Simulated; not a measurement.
## 1T-HfS2 bilayer (AA) in a perpendicular field

What dipole does a perpendicular field induce in the 1T-HfS2 bilayer (AA), and does the gap follow? A positive field points along +c.

Main program and level: unnamed code; plane-wave DFT, RPBE-D3(BJ), built-in PAW (set soft_1); PAW set soft_1.

### Step 1. Set-up

The cell holds 6 atoms: 4 S and 2 Hf. Its edges and angles: a = 3.640 Å, b = 3.640 Å, c = 49.824 Å, α = 90.0°, β = 90.0°, γ = 120.0°. Regions: layer 1: 1T-HfS2, 3 atoms (2 S and 1 Hf); layer 2: 1T-HfS2, 3 atoms (2 S and 1 Hf). Vacuum lies along c.

### Step 2. Relaxing the slab

The starting cell is a guess, so the in-plane lattice and the atoms are relaxed first, with the slab cut off from its images along the normal.

The input, input.yaml:

```yaml
crystal:
  lattice:
    - [3.64, 0.0, 0.0]
    - [-1.82, 3.1523324698, 0.0]
    - [0.0, 0.0, 49.824318383]
  atoms:
    - { symbol: S, position: [0.6666666667, 0.3333333333, 0.4054245127] }
    - { symbol: Hf, position: [0.0, 0.0, 0.437659366] }
    - { symbol: S, position: [0.3333333333, 0.6666666667, 0.4698942194] }
    - { symbol: S, position: [0.6666666667, 0.3333333333, 0.5301057806] }
    - { symbol: Hf, position: [0.0, 0.0, 0.562340634] }
    - { symbol: S, position: [0.3333333333, 0.6666666667, 0.5945754873] }
  periodic: [true, true, false]
kpoints:
  mp_grid: { grid: [12, 12, 1] }
hamiltonian:
  xc: rpbe
  dispersion: d3bj
  pseudopotentials: { kind: paw, paw: { folder: soft_1 } }
scf:
  occupations: { method: fermi_dirac, width: 0.05 }
  convergence: { dr2_threshold: 1.0e-09 }
relax:
  f_tol: 0.004
  max_steps: 90
  cell: {}
output:
  write_potential: true
  write_density: true
  volumetric_format: npy
```

On the command line:

```bash
$ dft run input.yaml --threads 4 --pin off --max-ram 6144MiB --backend cpu --events-out ev --progress --plain --runs-dir out
```

Numbers of over 12 decimals in the logs are rounded to 6 here.

Log:

```text
Warning: relax.cell: scf.convergence.dr2_threshold = 1e-9 eV is looser than the 1.59022901987e-10 eV advised for a relaxation that steers and ends on the stress (1e-10 eV for each atom of the cell: 6, times the square of relax.cell.stress_2d_tol = 0.05 N/m over 19.4 Å (the atoms' height at the walk's start and 5 Å past either face), 2.574e-2 GPa, over a crystal's default 0.05). What an SCF threshold leaves in a stress goes as its square root, and in the free energy as the threshold itself, and one threshold admits the most on a small cell: [figures from the program's tests cut] Set scf.convergence.dr2_threshold to 1.59022901987e-10 eV or tighter. [rest of the remark cut]
Engine: dft, aarch64-unknown-linux-gnu
Pseudopotentials: kind: paw
Pseudopotential: S, paw, valence charge 6, recommended cutoff 420 eV (normal), soft_1/S.paw
Pseudopotential: Hf, paw, valence charge 26, recommended cutoff 420 eV (normal), soft_1/Hf.paw
Functional definition: RPBE
  parameter kappa = 0.804
  parameter beta = 0.066725
  exchange = rpbe_x(kappa = kappa, mu = beta*pi^2/3)
  correlation = pbe_c(beta = beta)
Crystal: 6 atoms, lattice volume = 571.709 Å³
Basis set: ecut = 420 eV, 11003 PW (Γ), exchange–correlation on 50×50×720 points (8 copies of the dense FFT grid, shifted against one another)
Bands: 46, of which v1, the nominal top of the filled ones, is band 38 counted from 1 (37 counted from 0)
Symmetry: 12 space group operations
Space group: P-3m1 (ITA 164), of the structure as read, at distance tolerance 8.3e-5 Å
k-points: 19 of 144
Non-local potential: S, projectors of the file, l = 0: 2, l = 1: 2, l = 2: 1
Non-local potential: Hf, projectors of the file, l = 0: 3, l = 1: 2, l = 2: 2, l = 3: 3
PAW form: soft (Blöchl's): semilocal exchange-correlation on the pseudo side does not see the compensation charge
PAW frozen core: S, regenerated for the run's functional, and the local potential with it (the file was generated under x = pbe(κ = 0.804, μ = 0.219515), c = pbe(β = 0.066725))
PAW frozen core: Hf, regenerated for the run's functional, and the local potential with it (the file was generated under x = pbe(κ = 0.804, μ = 0.219515), c = pbe(β = 0.066725))
PAW one-centre angular grid: S, 110 points (default); XC on 64 Gauss nodes
PAW one-centre angular grid: Hf, 590 points (default); XC on 64 Gauss nodes
Initial density: superposition of atomic densities (neutral atoms: chi_scale 0, normalization atom)
Initial wavefunctions: pseudopotential atomic-orbital guess
Functional: x = rpbe, c = pbe(β = 0.066725)
SCF iter   1: F=—  HF=-35111.062251 eV  |F-HF|=—  |Δ(HF+E_count)|=         —  Δρ=2.63e-2  dr2=7.55e0  ethr=3.10e-3  ⟨swp⟩=13.1  Hψ=5540  notcnv=0  defer=7
preconditioner: auto → Resta (q_TF=auto, 1.949 Å⁻¹)  ε∞=2.1  [insulator: Δε(μ)=1.903 eV  Ē_g=11.436 eV  σ=0.050 eV  W_gap=1.00  n_scr=30 (ndim 8)  ℏωp=12.0 eV  f_vac=0.738  D(μ)=0.00/eV (n_scr^D=0)  ε∞_Penn≈2.1  vacuum switching on, ρ_ref=9.5e-3 e/Å³]
SCF iter   2: F=—  HF=-35109.424276 eV  |F-HF|=—  |Δ(HF+E_count)|=    1.64e0  Δρ=1.20e-2  dr2=1.57e0  ethr=3.10e-3  ⟨swp⟩=4.2  Hψ=2218  notcnv=0  defer=44
SCF iter   3: F=—  HF=-35109.171993 eV  |F-HF|=—  |Δ(HF+E_count)|=   2.52e-1  Δρ=6.55e-3  dr2=2.53e-1  ethr=2.07e-3  ⟨swp⟩=4.3  Hψ=1949  notcnv=0  defer=44
SCF iter   4: F=—  HF=-35109.166802 eV  |F-HF|=—  |Δ(HF+E_count)|=   5.19e-3  Δρ=2.69e-3  dr2=3.15e-2  ethr=3.33e-4  ⟨swp⟩=3.5  Hψ=1881  notcnv=0  defer=44
SCF iter   5: F=—  HF=-35109.176456 eV  |F-HF|=—  |Δ(HF+E_count)|=   9.65e-3  Δρ=8.90e-4  dr2=2.54e-2  ethr=4.14e-5  ⟨swp⟩=2.7  Hψ=1770  notcnv=0  defer=44
SCF iter   6: F=—  HF=-35109.174320 eV  |F-HF|=—  |Δ(HF+E_count)|=   2.14e-3  Δρ=2.55e-4  dr2=5.74e-4  ethr=3.35e-5  ⟨swp⟩=2.7  Hψ=1441  notcnv=0  defer=44
SCF iter   7: F=—  HF=-35109.174563 eV  |F-HF|=—  |Δ(HF+E_count)|=   2.43e-4  Δρ=1.43e-4  dr2=1.15e-4  ethr=7.55e-7  ⟨swp⟩=3.2  Hψ=2085  notcnv=0  defer=44
SCF iter   8: F=—  HF=-35109.174599 eV  |F-HF|=—  |Δ(HF+E_count)|=   3.59e-5  Δρ=4.80e-5  dr2=7.15e-6  ethr=1.51e-7  ⟨swp⟩=2.9  Hψ=1944  notcnv=0  defer=44
SCF iter   9: F=—  HF=-35109.174675 eV  |F-HF|=—  |Δ(HF+E_count)|=   7.64e-5  Δρ=2.38e-5  dr2=1.99e-6  ethr=9.41e-9  ⟨swp⟩=3.1  Hψ=1900  notcnv=0  defer=44
SCF iter  10: F=—  HF=-35109.174730 eV  |F-HF|=—  |Δ(HF+E_count)|=   5.46e-5  Δρ=7.46e-6  dr2=2.93e-7  ethr=2.62e-9  ⟨swp⟩=2.6  Hψ=1697  notcnv=0  defer=44
SCF iter  11: F=—  HF=-35109.174730 eV  |F-HF|=—  |Δ(HF+E_count)|=   1.69e-8  Δρ=2.96e-6  dr2=4.30e-8  ethr=3.86e-10  ⟨swp⟩=3.1  Hψ=1793  notcnv=0  defer=44
SCF iter  12: F=—  HF=-35109.174730 eV  |F-HF|=—  |Δ(HF+E_count)|=   1.78e-8  Δρ=1.00e-6  dr2=7.69e-9  ethr=5.65e-11  ⟨swp⟩=3.3  Hψ=2108  notcnv=0  defer=44
SCF iter  13: F=—  HF=-35109.174730 eV  |F-HF|=—  |Δ(HF+E_count)|=  5.24e-10  Δρ=3.63e-7  dr2=2.55e-9  ethr=1.01e-11  ⟨swp⟩=2.7  Hψ=1758  notcnv=0  defer=44
SCF iter  14: F=—  HF=-35109.174730 eV  |F-HF|=—  |Δ(HF+E_count)|=  4.15e-10  Δρ=2.11e-7  dr2=1.78e-9  ethr=1.32e-12  ⟨swp⟩=12.5  Hψ=7421  notcnv=0
SCF iter  15: F=-35109.174730 eV  HF=-35109.174730 eV  |F-HF|=4.00e-10  |Δ(HF+E_count)|=  4.37e-11  Δρ=6.50e-8  dr2=3.84e-11  ethr=1.32e-12  ⟨swp⟩=8.3  Hψ=5854  notcnv=0
SCF 1 converged in 15 iterations: F = -35109.174730 eV  dr2 = 3.84e-11
  greatest PAW one-centre occupation: 0.999 electrons in one spin orbital (limit 2), on the Hf atom at site 4 (counted from 0), in its partial waves of l = 0
relax step   1: F+E_penalty+E_count = -35109.17472975 eV  Δ(F+E_penalty+E_count) = +0.000e0 eV  max|allowed force component| = 2.243e0 eV/Å  Δτ_max = 0.0000 Å  P = -18.939 N/m  Ω = 571.709 Å³  fix = [c, alpha, beta]  reactions: c -0.000 N/m  (15 SCF iters, accepted)
Crystal: 6 atoms, lattice volume = 552.030 Å³
Basis set: ecut = 420 eV, 10577 PW (Γ), exchange–correlation on 50×50×720 points (8 copies of the dense FFT grid, shifted against one another)
Initial density: handed on by an earlier stage of this run
Initial wavefunctions: those handed on with the density
iter 1 solved again at ethr=1.10e-3 eV; its pass at ethr=3.10e-3 eV (dr2=8.38e-1 eV) is discarded
SCF iter   1: F=—  HF=-35110.454163 eV  |F-HF|=—  |Δ(HF+E_count)|=         —  Δρ=6.20e-3  dr2=8.64e-1  ethr=1.10e-3  ⟨swp⟩=2.5  Hψ=6277  notcnv=0
preconditioner: auto → Resta (q_TF=auto, 1.960 Å⁻¹)  ε∞=2.1  [insulator: Δε(μ)=1.087 eV  Ē_g=11.860 eV  σ=0.050 eV  W_gap=1.00  n_scr=30 (ndim 8)  ℏωp=12.2 eV  f_vac=0.751  D(μ)=0.00/eV (n_scr^D=0)  ε∞_Penn≈2.1  vacuum switching on, ρ_ref=1.0e-2 e/Å³]
[...]
SCF iter  11: F=-35110.524397 eV  HF=-35110.524397 eV  |F-HF|=8.59e-10  |Δ(HF+E_count)|=   1.03e-8  Δρ=2.53e-7  dr2=5.28e-10  ethr=1.32e-12  ⟨swp⟩=11.1  Hψ=8811  notcnv=0
SCF 3 converged in 11 iterations: F = -35110.524397 eV  dr2 = 5.28e-10
relax step   3: F+E_penalty+E_count = -35110.52439698 eV  Δ(F+E_penalty+E_count) = -2.629e-1 eV  max|allowed force component| = 2.007e-1 eV/Å  Δτ_max = 0.1934 Å  P = -1.530 N/m  Ω = 520.027 Å³  energy of the carried Pulay correction = +2.121e-3 eV  fix = [c, alpha, beta]  reactions: c -0.000 N/m  (11 SCF iters, accepted)
[...]
relax step   4: F+E_penalty+E_count = -35110.62808433 eV  Δ(F+E_penalty+E_count) = -1.037e-1 eV  max|allowed force component| = 1.422e-1 eV/Å  Δτ_max = 0.1949 Å  P = -0.497 N/m  Ω = 508.667 Å³  energy of the carried Pulay correction = +2.615e-3 eV  fix = [c, alpha, beta]  reactions: c -0.000 N/m  (12 SCF iters, accepted)
[...]
relax step   5: F+E_penalty+E_count = -35110.64553294 eV  Δ(F+E_penalty+E_count) = -1.745e-2 eV  max|allowed force component| = 2.879e-1 eV/Å  Δτ_max = 0.1941 Å  P = +0.139 N/m  Ω = 505.218 Å³  energy of the carried Pulay correction = +2.767e-3 eV  fix = [c, alpha, beta]  reactions: c +0.000 N/m  (11 SCF iters, accepted)
[...]
relax step   6: F+E_penalty+E_count = -35110.66408453 eV  Δ(F+E_penalty+E_count) = -1.855e-2 eV  max|allowed force component| = 7.386e-3 eV/Å  Δτ_max = 0.0772 Å  P = -0.017 N/m  Ω = 508.145 Å³  energy of the carried Pulay correction = +2.638e-3 eV  fix = [c, alpha, beta]  reactions: c -0.000 N/m  (11 SCF iters, accepted)
[...]
relax step   7: F+E_penalty+E_count = -35110.66421384 eV  Δ(F+E_penalty+E_count) = -1.293e-4 eV  max|allowed force component| = 1.592e-3 eV/Å  Δτ_max = 0.0068 Å  P = -0.001 N/m  Ω = 508.138 Å³  energy of the carried Pulay correction = +2.638e-3 eV  fix = [c, alpha, beta]  reactions: c -0.000 N/m  (9 SCF iters, accepted)
Basis set: ecut = 420 eV, 9911 PW (Γ), exchange–correlation on 48×48×720 points (8 copies of the dense FFT grid, shifted against one another)
Initial wavefunctions: pseudopotential atomic-orbital guess (no wavefunctions were taken with the density)
iter 1 solved again at ethr=6.41e-7 eV; its pass at ethr=3.10e-3 eV (dr2=4.87e-4 eV) is discarded
SCF iter   1: F=—  HF=-35110.661583 eV  |F-HF|=—  |Δ(HF+E_count)|=         —  Δρ=4.41e-5  dr2=1.64e-6  ethr=6.41e-7  ⟨swp⟩=5.7  Hψ=10176  notcnv=0
preconditioner: auto → Resta (q_TF=auto, 1.988 Å⁻¹)  ε∞=2.1  [insulator: Δε(μ)=0.499 eV  Ē_g=11.945 eV  σ=0.050 eV  W_gap=0.99  n_scr=30 (ndim 8)  ℏωp=12.8 eV  f_vac=0.764  D(μ)=0.01/eV (n_scr^D=0)  ε∞_Penn≈2.1  vacuum switching on, ρ_ref=1.0e-2 e/Å³]
SCF iter   2: F=—  HF=-35110.661430 eV  |F-HF|=—  |Δ(HF+E_count)|=   1.53e-4  Δρ=3.80e-5  dr2=3.64e-6  ethr=2.15e-9  ⟨swp⟩=4.6  Hψ=2991  notcnv=0
SCF iter   3: F=—  HF=-35110.661430 eV  |F-HF|=—  |Δ(HF+E_count)|=   1.89e-7  Δρ=1.56e-5  dr2=4.75e-7  ethr=2.15e-9  ⟨swp⟩=2.5  Hψ=1654  notcnv=0
SCF iter   4: F=—  HF=-35110.661430 eV  |F-HF|=—  |Δ(HF+E_count)|=   4.86e-7  Δρ=7.89e-6  dr2=4.20e-7  ethr=6.25e-10  ⟨swp⟩=3.8  Hψ=2111  notcnv=0
SCF iter   5: F=—  HF=-35110.661430 eV  |F-HF|=—  |Δ(HF+E_count)|=   3.70e-8  Δρ=2.62e-6  dr2=3.70e-8  ethr=5.52e-10  ⟨swp⟩=2.6  Hψ=1257  notcnv=0
SCF iter   6: F=—  HF=-35110.661430 eV  |F-HF|=—  |Δ(HF+E_count)|=   1.73e-8  Δρ=9.06e-7  dr2=1.72e-8  ethr=4.87e-11  ⟨swp⟩=3.1  Hψ=1940  notcnv=0
SCF iter   7: F=—  HF=-35110.661430 eV  |F-HF|=—  |Δ(HF+E_count)|=  4.95e-10  Δρ=3.32e-7  dr2=1.37e-9  ethr=2.26e-11  ⟨swp⟩=2.7  Hψ=1299  notcnv=0
SCF iter   8: F=-35110.661430 eV  HF=-35110.661430 eV  |F-HF|=1.96e-10  |Δ(HF+E_count)|=  1.96e-10  Δρ=1.59e-7  dr2=8.21e-11  ethr=1.32e-12  ⟨swp⟩=17.2  Hψ=8141  notcnv=0
SCF 8 converged in 8 iterations: F = -35110.661430 eV  dr2 = 8.21e-11
relax step   8: F+E_penalty+E_count = -35110.66143029 eV  Δ(F+E_penalty+E_count) = +2.784e-3 eV  max|allowed force component| = 1.565e-3 eV/Å  Δτ_max = 0.0000 Å  P = -0.001 N/m  Ω = 508.138 Å³  fix = [c, alpha, beta]  reactions: c -0.000 N/m  stress off target by 1.22e-3 N/m on what of the cell is left free  SCF on the basis re-selected at this cell (its energy is not comparable with the rows above)  (8 SCF iters)
basis re-selected at this cell: Δ(F+E_penalty+E_count) = +2.784e-3 eV, ΔP = -0.000 N/m vs the last step (what re-selecting the basis moved, of the pressure what is left beyond the Pulay correction that the steps carried, after the strain that the cell walked since its last selection, with what the two solves' SCF thresholds leave and, on support functions, any second-order correction that the steps lacked; it is no measure of the basis error at this ecutwfc). The dense FFT grid was sized anew with the basis: this SCF ran on 24×24×360 points, the steps before it on 25×25×360, so part of this shift can come from that change (see relax.cell in the input reference). [rest of the remark cut]
SCF converged after 8 iterations
Free energy (F): -35110.661430 eV
Harris-Foulkes:  -35110.661430 eV  (|F-HF|=1.96e-10)
Internal energy: -35110.661238 eV  (E = F + TS)
E sigma→0 (E₀):  -35110.661334 eV
Entropy (-TS):   -0.000192 eV (-0.032 meV/atom)
Fermi energy:    -5.579124 eV
--- Per-component energies (eV) ---
  E_band       = -1555.227966
  E_kinetic    = 1247.913300
  E_local      = -487516.833428  (includes V_loc(G=0)·N_el)
  E_nonlocal   = 256.314052
  E_hartree    = 242732.198356
  E_xc         = -894.915268
  E_vxc        = -846.331488  (∫ρ·V_xc dr)
  E_paw        = -17870.133992  (= ΣΔE_a)
  E_vpaw       = -160.684786  (= ΣTr[D̂ρ^β])
  E_aug_tail   = 0.000139  (compensation charges beyond the density's cutoff)
  E_ewald      = 226946.222202
  E_disp       = -10.908546  (pairwise vdW)
  E_core_change = -0.518053  (= ΣΔE_core)
  E_smearing   = -0.000192  (= −TS)
  E_closure    = 0.000000  (closes the sum)
  Σ components = -35110.661430   (vs F -35110.661430, Δ=0.00e0)
--- Forces (eV/Å), atoms counted from 1 ---
  atom   1  S      0.00000000    -0.00000000    -0.00047099
  atom   2  Hf    -0.00000000     0.00000000     0.00156520
  atom   3  S     -0.00000000     0.00000000    -0.00005267
  atom   4  S      0.00000000    -0.00000000     0.00005267
  atom   5  Hf     0.00000000    -0.00000000    -0.00156520
  atom   6  S     -0.00000000     0.00000000     0.00047099
  max |Σ_I F_I| component: 1.85e-17 eV/Å
--- 2D stress c σ (N/m, compression-positive) ---
       -0.001222      -0.000000       0.000000
       -0.000000      -0.001222      -0.000000
        0.000000      -0.000000      -0.000000
  P = ½ c Tr σ = -0.0012 N/m
--- Band table (eV; the first three rows and the last of 19) ---
  k-point 0: bands = [... 34 lower, -6.0573, -6.0573, -5.8073, -5.8073, -3.9052, -3.9052, -3.8306, -3.8306, ... 4 higher]
  k-point 1: bands = [... 34 lower, -6.4015, -6.3150, -6.2403, -6.0329, -3.9344, -3.8716, -3.6096, -3.5340, ... 4 higher]
  k-point 2: bands = [... 34 lower, -7.0919, -6.7597, -6.4512, -6.3282, -4.2303, -4.1767, -3.0139, -2.9979, ... 4 higher]
  k-point 18: bands = [... 34 lower, -8.3766, -8.1106, -8.1106, -7.8497, -2.8020, -2.6487, -2.6274, -2.6274, ... 4 higher]
  the weakly bound empty levels are not read free of the cell's end (no_gap_told)
--- Relaxed structure (7 steps of the walk, 7 accepted, 1 SCFs on fresh bases) ---
  F+E_penalty+E_count = -35110.66143029 eV   max|allowed force component| = 1.565e-3 eV/Å   (the final SCF, on the basis selected at the relaxed cell)
  cell:  # Å, volume = 508.1377 Å³
    - [3.431664, 0, 0]
    - [-1.715832, 2.971908, 0]
    - [0, 0, 49.824318383]
  atoms:
    - { symbol: S, position: [0.666667, 0.333333, 0.416232] }
    - { symbol: Hf, position: [-8.867368086866273e-18, 0, 0.446412] }
    - { symbol: S, position: [0.333333, 0.666667, 0.476463] }
    - { symbol: S, position: [0.666667, 0.333333, 0.523537] }
    - { symbol: Hf, position: [8.867368086866278e-18, 0, 0.553588] }
    - { symbol: S, position: [0.333333, 0.666667, 0.583768] }
```

Wall time 96 s (4 threads of Arm Neoverse V1, shared host); peak memory 1.2 GiB.

Relaxation path:

```
step  energy less that of the first step (eV)  largest force component (eV/Å)  volume (Å³)
   1                                   0.0000                          2.2426       571.71
   2                                  -1.0868                          0.3417       552.03
   3                                  -1.3497                          0.2007       520.03
   4                                  -1.4534                          0.1422       508.67
   5                                  -1.4708                          0.2879       505.22
   6                                  -1.4894                          0.0074       508.14
   7                                  -1.4895                          0.0016       508.14
  8*                                  -1.4867                          0.0016       508.14
```

Relaxation steps marked * repeat the geometry before them on a plane-wave basis chosen anew for their cell, so energy and pressure can jump there.

Forces are held to the 12 operations that the run works with; a distortion that breaks them can't arise in this run.

```
cell as run  before  after  change
      a (Å)   3.640  3.432  -5.7 %
      b (Å)   3.640  3.432  -5.7 %
```

The atoms that moved most (Å, along periodic axes as changes of fractional coordinates times the final cell, across vacuum about the mean position):

```
atom     dx     dy      dz  length
  S1  0.000  0.000   0.538   0.538
  S6  0.000  0.000  -0.538   0.538
 Hf2  0.000  0.000   0.436   0.436
 Hf5  0.000  0.000  -0.436   0.436
  S4  0.000  0.000  -0.327   0.327
  S3  0.000  0.000   0.327   0.327
```

The relaxed structure:

```xyz
6
Lattice="3.4317 0.0000 0.0000 -1.7158 2.9719 0.0000 0.0000 0.0000 49.8243" Properties=species:S:1:pos:R:3
S     1.7158    0.9906   20.7385
Hf    0.0000    0.0000   22.2422
S     0.0000    1.9813   23.7395
S     1.7158    0.9906   26.0848
Hf    0.0000    0.0000   27.5821
S     0.0000    1.9813   29.0858
```

Numbers from this step:

```
energy at zero smearing : -35110.6613 eV
```

The lattice constant a goes from 3.640 to 3.432 Å.

(Continued in part 2 of 4.)

[Logs are printed without paths, hosts, clocks, repeated set-up lines and the standing remarks that a program may print on its own settings, such as how far it seeks lower states.]

[Hosts, paths, dates, database ids (printed as entryN), source tags and the programs' standing remarks are cut or masked in the printed files.]

[Maps of the electrostatic potential energy from the program leave out the sawtooth potential of an applied field or a dipole correction, so their vacuum need not be flat; planar profiles and work functions include it.]
